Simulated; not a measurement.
# Gap series from Tc(0001) / 4.0 Å vacuum / Tc(0001), part 2 of 2

The current across several gaps between the same faces, first Tc(0001) / 4.0 Å vacuum / Tc(0001).

unnamed code; plane-wave DFT, PBE, PAW files; density and current solved under bias between two reservoirs (Landauer), atoms on ideal sites.

So far. Step 2 (Gap of 4.0 Å): I/V at 0.4 V is 0.1687 G0 per cell.

**3. Gap of 5.5 Å, plane to plane**

The electrodes are moved to 5.5 Å; the physical settings stay.

The cell differs from the one that the last finished run ended in (c 66.378 → 67.878 Å).

The input, input.yaml:

```yaml
crystal:
  lattice:
    - [2.74, 0.0, 0.0]
    - [-1.37, 2.3729096064, 0.0]
    - [0.0, 0.0, 67.878]
  atoms:
    - { symbol: Tc, position: [0.3333333333, 0.6666666667, 0.103126197] }
    - { symbol: Tc, position: [0.6666666667, 0.3333333333, 0.1355225552] }
    - { symbol: Tc, position: [0.3333333333, 0.6666666667, 0.1679189133] }
    - { symbol: Tc, position: [0.6666666667, 0.3333333333, 0.2003152715] }
    - { symbol: Tc, position: [0.3333333333, 0.6666666667, 0.2327116297] }
    - { symbol: Tc, position: [0.6666666667, 0.3333333333, 0.2651079879] }
    - { symbol: Tc, position: [0.3333333333, 0.6666666667, 0.297504346] }
    - { symbol: Tc, position: [0.6666666667, 0.3333333333, 0.3299007042] }
    - { symbol: Tc, position: [0.3333333333, 0.6666666667, 0.3622970624] }
    - { symbol: Tc, position: [0.6666666667, 0.3333333333, 0.3946934205] }
    - { symbol: Tc, position: [0.3333333333, 0.6666666667, 0.4270897787] }
    - { symbol: Tc, position: [0.6666666667, 0.3333333333, 0.4594861369] }
    - { symbol: Tc, position: [0.6666666667, 0.3333333333, 0.5405138631] }
    - { symbol: Tc, position: [0.3333333333, 0.6666666667, 0.5729102213] }
    - { symbol: Tc, position: [0.6666666667, 0.3333333333, 0.6053065795] }
    - { symbol: Tc, position: [0.3333333333, 0.6666666667, 0.6377029376] }
    - { symbol: Tc, position: [0.6666666667, 0.3333333333, 0.6700992958] }
    - { symbol: Tc, position: [0.3333333333, 0.6666666667, 0.702495654] }
    - { symbol: Tc, position: [0.6666666667, 0.3333333333, 0.7348920121] }
    - { symbol: Tc, position: [0.3333333333, 0.6666666667, 0.7672883703] }
    - { symbol: Tc, position: [0.6666666667, 0.3333333333, 0.7996847285] }
    - { symbol: Tc, position: [0.3333333333, 0.6666666667, 0.8320810867] }
    - { symbol: Tc, position: [0.6666666667, 0.3333333333, 0.8644774448] }
    - { symbol: Tc, position: [0.3333333333, 0.6666666667, 0.896873803] }
kpoints:
  mp_grid: { grid: [8, 8, 1] }
hamiltonian:
  xc: pbe
scf:
  occupations: { method: fermi_dirac, width: 0.1 }
  max_iter: 80
output:
  current_voltage:
    leads: [[5, 7], [17, 19]]
    bias: [0.4, 0.8]
    kmesh: [24, 24]
    de: 0.036
    electrode_ends: [11, 12]
  write_potential: true
  write_density: true
  volumetric_format: npy
```

On the command line:

```
> dft run input.yaml --threads 4 --pin off --max-ram 15360MiB --backend cpu --events-out ev --progress --plain --runs-dir out
```

Numbers of over 12 decimals in the logs are rounded to 6 here.

Log:

```text
[...]
Crystal: 24 atoms, lattice volume = 441.327 Å³
Basis set: ecut = 500 eV, 10891 PW (Γ)
Bands: 216, of which v1, the nominal top of the filled ones, is band 180 counted from 1 (179 counted from 0)
Symmetry: 12 space group operations
[...]
k-points: 10 of 64 (time reversal used)
[...]
SCF iter   1: F=—  HF=-129558.368341 eV  |F-HF|=—  |Δ(HF+E_count)|=         —  Δρ=5.90e-2  dr2=3.62e2  ethr=3.10e-3  ⟨swp⟩=6.8  Hψ=8207  notcnv=0  defer=2
[...]
SCF iter  10: F=-129549.450692 eV  HF=-129549.450692 eV  |F-HF|=1.14e-8  |Δ(HF+E_count)|=   2.00e-8  Δρ=1.50e-6  dr2=1.67e-8  ethr=2.78e-11  ⟨swp⟩=7.4  Hψ=6337  notcnv=0
SCF 1 converged in 10 iterations: F = -129549.450692 eV  dr2 = 1.67e-8
[...]
bias +0 V, iteration  1: dr2 2.40e-1 eV, mean Fermi level 16.4514 eV
bias +0 V, iteration  2: dr2 2.23e-3 eV, mean Fermi level 16.4530 eV
bias +0 V, iteration  3: dr2 7.61e-5 eV, mean Fermi level 16.4532 eV
bias +0 V, iteration  4: dr2 3.85e-6 eV, mean Fermi level 16.4532 eV
bias +0 V, iteration  5: dr2 1.40e-7 eV, mean Fermi level 16.4533 eV
bias +0 V, iteration  6: dr2 1.21e-8 eV, mean Fermi level 16.4533 eV
bias +0.4 V, iteration  1: dr2 5.33e2 eV, mean Fermi level 16.4564 eV
bias +0.4 V, iteration  2: dr2 1.68e1 eV, mean Fermi level 16.4496 eV
bias +0.4 V, iteration  3: dr2 4.21e-1 eV, mean Fermi level 16.4523 eV
bias +0.4 V, iteration  4: dr2 2.09e-3 eV, mean Fermi level 16.4526 eV
bias +0.4 V, iteration  5: dr2 7.69e-5 eV, mean Fermi level 16.4527 eV
bias +0.4 V, iteration  6: dr2 3.19e-6 eV, mean Fermi level 16.4527 eV
bias +0.4 V, iteration  7: dr2 1.83e-7 eV, mean Fermi level 16.4527 eV
bias +0.4 V, iteration  8: dr2 1.30e-8 eV, mean Fermi level 16.4527 eV
bias +0.8 V, iteration  1: dr2 1.02e0 eV, mean Fermi level 16.4572 eV
bias +0.8 V, iteration  2: dr2 6.94e-2 eV, mean Fermi level 16.4598 eV
bias +0.8 V, iteration  3: dr2 2.68e-3 eV, mean Fermi level 16.4604 eV
bias +0.8 V, iteration  4: dr2 1.45e-5 eV, mean Fermi level 16.4606 eV
bias +0.8 V, iteration  5: dr2 2.44e-5 eV, mean Fermi level 16.4605 eV
bias +0.8 V, iteration  6: dr2 3.95e-7 eV, mean Fermi level 16.4605 eV
bias +0.8 V, iteration  7: dr2 8.37e-8 eV, mean Fermi level 16.4605 eV
transmission: 286 of 2745 steps passed
transmission: 556 of 2745 steps passed
[...]
transmission: 2745 of 2745 steps passed
[...]
SCF converged after 10 iterations
Free energy (F): -129549.450692 eV
[...]
Internal energy: -129548.661446 eV  (E = F + TS)
E sigma→0 (E₀):  -129549.056069 eV
Entropy (-TS):   -0.789247 eV (-32.885 meV/atom)
Fermi energy:    16.446153 eV
[...]
--- Band table (eV; the first three rows and the last of 10) ---
  k-point 0: bands = [... 176 lower, 15.4450, 15.4450, 15.4450, 15.4450, 15.5510, 15.5510, 15.5510, 15.5510, ... 32 higher]
  k-point 1: bands = [... 176 lower, 15.5948, 15.5948, 15.6328, 15.6332, 15.6711, 15.7298, 15.7299, 15.7438, ... 32 higher]
  k-point 2: bands = [... 176 lower, 15.9089, 15.9092, 16.0045, 16.0046, 16.2430, 16.2430, 16.4805, 16.4806, ... 32 higher]
  k-point 9: bands = [... 176 lower, 16.3048, 16.3054, 16.4048, 16.4055, 16.5802, 16.5811, 16.9039, 16.9054, ... 32 higher]
--- Current–voltage curve ---
[...]
electrodes : end at 31.19 and 36.69 Å
  density    : 358 bands, filled at a thermal energy of 1.000e-1 eV; current at 300 K
[...]
At 0 V the conductance is 6.7175e-6 S, 1.0332e14 S/m².
```

Wall time 14 min (4 threads of Arm Neoverse V2, shared host); peak memory 4.7 GiB; 46 min of CPU time.

This step gave:

| Item | Value |
| --- | --- |
| free energy | -129549.4507 eV |
| energy at zero smearing | -129549.0561 eV |
| Fermi energy | 16.45 eV |
| conductance at 0 V | 1.03e14 S/m² |
| conductance at 0 V per cell | 0.08670 G₀ |
| current at 0.4 V | 1.41e-6 A |
| voltage drop at 0.4 V | 0.3774 V |
| current at 0.8 V | 3.41e-6 A |
| voltage drop at 0.8 V | 0.7649 V |
| I/V at the lowest positive bias, per cell | 0.04563 G₀ |

Cell area 6.502 Å². The current through one cell, I by bias:

```csv
bias (V),"current through one cell, I (μA)"
0.000,0
0.400,1.41
0.800,3.41
```

Curves for up to five of the biases; the window between the two Fermi levels is ±V/2. The transmission per spin, zone mean by energy, zero at the mean Fermi level; read off at these points:

```csv
energy (eV),0 V,0.4 V,0.8 V
-0.684,-,-,0.0394
-0.612,-,-,0.0329
-0.540,-,-,0.0336
-0.504,-,-,0.0354
-0.432,-,0.0381,0.0348
-0.360,-,0.0411,0.0521
-0.288,0.0606,0.0561,0.0454
-0.216,0.0583,0.0487,0.0644
-0.180,0.0663,0.0462,0.0696
-0.144,0.0912,0.0708,0.0799
-0.108,0.0802,0.0622,0.0746
-0.036,0.0691,0.0407,0.0490
0.000,0.0810,0.0410,0.0540
0.036,0.0902,0.0331,0.0635
0.072,0.0904,0.0370,0.0733
0.108,0.0739,0.0330,0.0552
0.180,0.106,0.0523,0.0461
0.216,0.0585,0.0540,0.0464
0.252,0.0797,0.0488,0.0442
0.288,0.0656,0.0459,0.0386
0.360,-,0.0467,0.0482
0.432,-,0.0448,0.0497
0.504,-,-,0.0511
0.540,-,-,0.0468
0.612,-,-,0.0375
0.684,-,-,0.0411
```

Open channels of the leads at 0 V, zone mean against energy, zero at the Fermi level:

```csv
energy (eV),channels left,channels right
-0.288,1.58,1.58
-0.252,1.52,1.52
-0.216,1.51,1.51
-0.180,1.49,1.49
-0.144,1.52,1.52
-0.108,1.52,1.52
-0.072,1.46,1.46
-0.036,1.45,1.45
0.000,1.42,1.42
0.036,1.46,1.46
0.072,1.44,1.44
0.108,1.47,1.47
0.144,1.53,1.53
0.180,1.47,1.47
0.216,1.39,1.39
0.252,1.49,1.49
0.288,1.46,1.46
```

The Hartree potential energy less that at 0 V, planar mean by z:

```csv
z (Å),0.4 V (eV),0.8 V (eV)
0.0,1.5e-4,0.0039
2.5,0.0978,0.201
5.0,0.187,0.382
7.5,0.199,0.407
10.0,0.199,0.407
12.5,0.199,0.407
15.0,0.198,0.404
17.5,0.195,0.400
20.0,0.192,0.396
22.5,0.192,0.394
25.0,0.184,0.380
27.5,0.183,0.371
30.0,0.179,0.353
32.5,0.142,0.236
35.0,-0.116,-0.293
37.5,-0.172,-0.373
40.0,-0.180,-0.371
42.5,-0.184,-0.375
45.0,-0.193,-0.379
47.5,-0.194,-0.383
50.0,-0.196,-0.387
52.5,-0.199,-0.390
55.0,-0.200,-0.392
57.5,-0.200,-0.392
60.0,-0.201,-0.392
62.5,-0.195,-0.386
65.0,-0.112,-0.222
67.5,-0.0146,-0.0258
```

I/V at 0.4 V is 0.04563 G0 per cell, against 0.1687 at 4 Å. The conductance at 0 V is 1.9 times that: the 0 V transmission averaged over ±0.2 eV is 0.082; the step from there to 0.046 is the change of the transmission under bias.

By hand for the two widest gaps: β = ln(0.169/0.0456) / (5.5 − 4) Å = 0.872 Å⁻¹, and ħ²β²/8m = 0.9525 eV Å² × β² = 0.724 eV.

**4. Differences of the sweep at 4.0 Å**

This step: plane-wave DFT, PBE, PAW files; density and current solved under bias between two reservoirs (Landauer), differences of the sweep.

Table of dI/dV by differences by bias:

```csv
bias (V),dI/dV by differences (G0 a cell)
0.200,0.169
0.600,0.189
```

**5. Differences of the sweep at 5.5 Å**

Table of dI/dV by differences by bias:

```csv
bias (V),dI/dV by differences (G0 a cell)
0.200,0.0456
0.600,0.0644
```

**6. Fit against the gap**

This step: plane-wave DFT, PBE, PAW files; density and current solved under bias between two reservoirs (Landauer), atoms on ideal sites; fit of ln against the gap.

Table of conductance at 0 V by gap:

```csv
gap (Å),conductance at 0 V (S/m²)
4.000,2.4e14
5.500,1.0e14
```

The current at 0.8 V by gap:

```csv
gap (Å),current at 0.8 V (μA)
4.000,11.1
5.500,3.41
```

**7. Results**

```
I/V at 0.4 V, gap 4 Å                         : 0.1687 G0 per cell
I/V at 0.4 V, gap 5.5 Å                       : 0.04563 G0 per cell
decay constant β between the two widest gaps  : 0.872 Å⁻¹
apparent barrier ħ²β²/8m from the widest gaps : 0.724 eV
```

Between the two widest gaps the current (at 0.4 V) falls by a factor of 2.4 per ångström (β = 0.87 Å⁻¹), an apparent barrier of 0.72 eV. The gaps are counted from plane to plane of nuclei. That is far under a work function; overlap of the surface potentials can't be assumed to explain it, and resonant states of the two faces may carry the current. The conductance at 0 V is 1.9 times I/V at 5.5 Å. At 5.5 Å the 0 V transmission averaged over ±0.2 eV is 0.082; the step from there to 0.046 is the change of the transmission under bias. The decay is taken from the current. At 0.8 V the share of the bias that falls between the cuts in the two leads rises from 85 % at 4 Å to 95.6 % at 5.5 Å. On every other k-point the current at 5.5 Å differs by up to 11 % (at 0.8 V), so the mesh isn't converged.

[Logs are printed without paths, hosts, clocks, repeated set-up lines and the standing remarks that a program may print on its own settings, such as how far it seeks lower states.]

[Hosts, paths, dates, database ids (printed as entryN), source tags and the programs' standing remarks are cut or masked in the printed files.]
